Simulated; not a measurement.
Computed results, one entry a study.

## Y (model cell, started as body-centred cubic): from the cell to its phonons

Symmetry: Im-3m, No. 229, cubic system. Conventional cell: a = 3.973 Å, b = 3.973 Å, c = 3.973 Å, α = 90.00°, β = 90.00°, γ = 90.00°. Nearest to Y lie 8 Y at 3.44 Å.

```xyz
1
Lattice="-1.9864 1.9864 1.9864 1.9864 -1.9864 1.9864 1.9864 1.9864 -1.9864" Properties=species:S:1:pos:R:3 pbc="T T T"
Y     0.0000    0.0000    0.0000
```

```
method                                                  : DFT PBEsol, scalar-relativistic, plane waves, PAW; PAW set soft_1
program                                                 : unnamed code
settings of one run                                     : cutoff 420 eV, 16×16×16 k-mesh, 4×4×4 q-mesh, Methfessel-Paxton occupations, smearing width 0.2 eV, PAW set soft 1
cost                                                    : 3 runs, 64 s in all on 8 threads of Arm Neoverse V1, shared host (the runs of this entry)
notes                                                   : This is not the structure that Y takes at ambient pressure and room temperature (hexagonal, No. 194); it is a model or a phase of other conditions. The program’s warnings: vibrations at or below zero. With no gap, or one that is small against the smearing, the frequencies hang on the k mesh and the smearing, most of all near Kohn anomalies. The PAW files were made for PBE and serve the other functionals too. The starting cell was built on a prototype and not taken from a measurement, so the phase need not exist. These are harmonic frequencies at zero temperature: anharmonic shifts, linewidths and thermal expansion are left out.
space group after relaxation (within 0.01 Å)            : Im-3m
volume per atom                                         : 31.4 Å³
electronic character                                    : no gap on this mesh
lowest mode on the q mesh (acoustic modes at Γ apart)   : -73.1 cm⁻¹
highest frequency on the path or at a solved wavevector : 140 cm⁻¹
imaginary modes on the 4×4×4 q mesh                     : yes
```

Modes are clearly imaginary (beyond 10i cm⁻¹) at 3 of the 8 irreducible wavevectors, most at q = (0, 0, -0.5) (73.1i cm⁻¹), so this structure is not a minimum of the energy. With no gap, or one that is small against the smearing, the frequencies hang on the k mesh and the smearing, most of all near Kohn anomalies.

[Logs are printed without paths, hosts, clocks, repeated set-up lines and the standing remarks that a program may print on its own settings, such as how far it seeks lower states.]

[Hosts, paths, dates, database ids (printed as entryN), source tags and the programs' standing remarks are cut or masked in the printed files.]
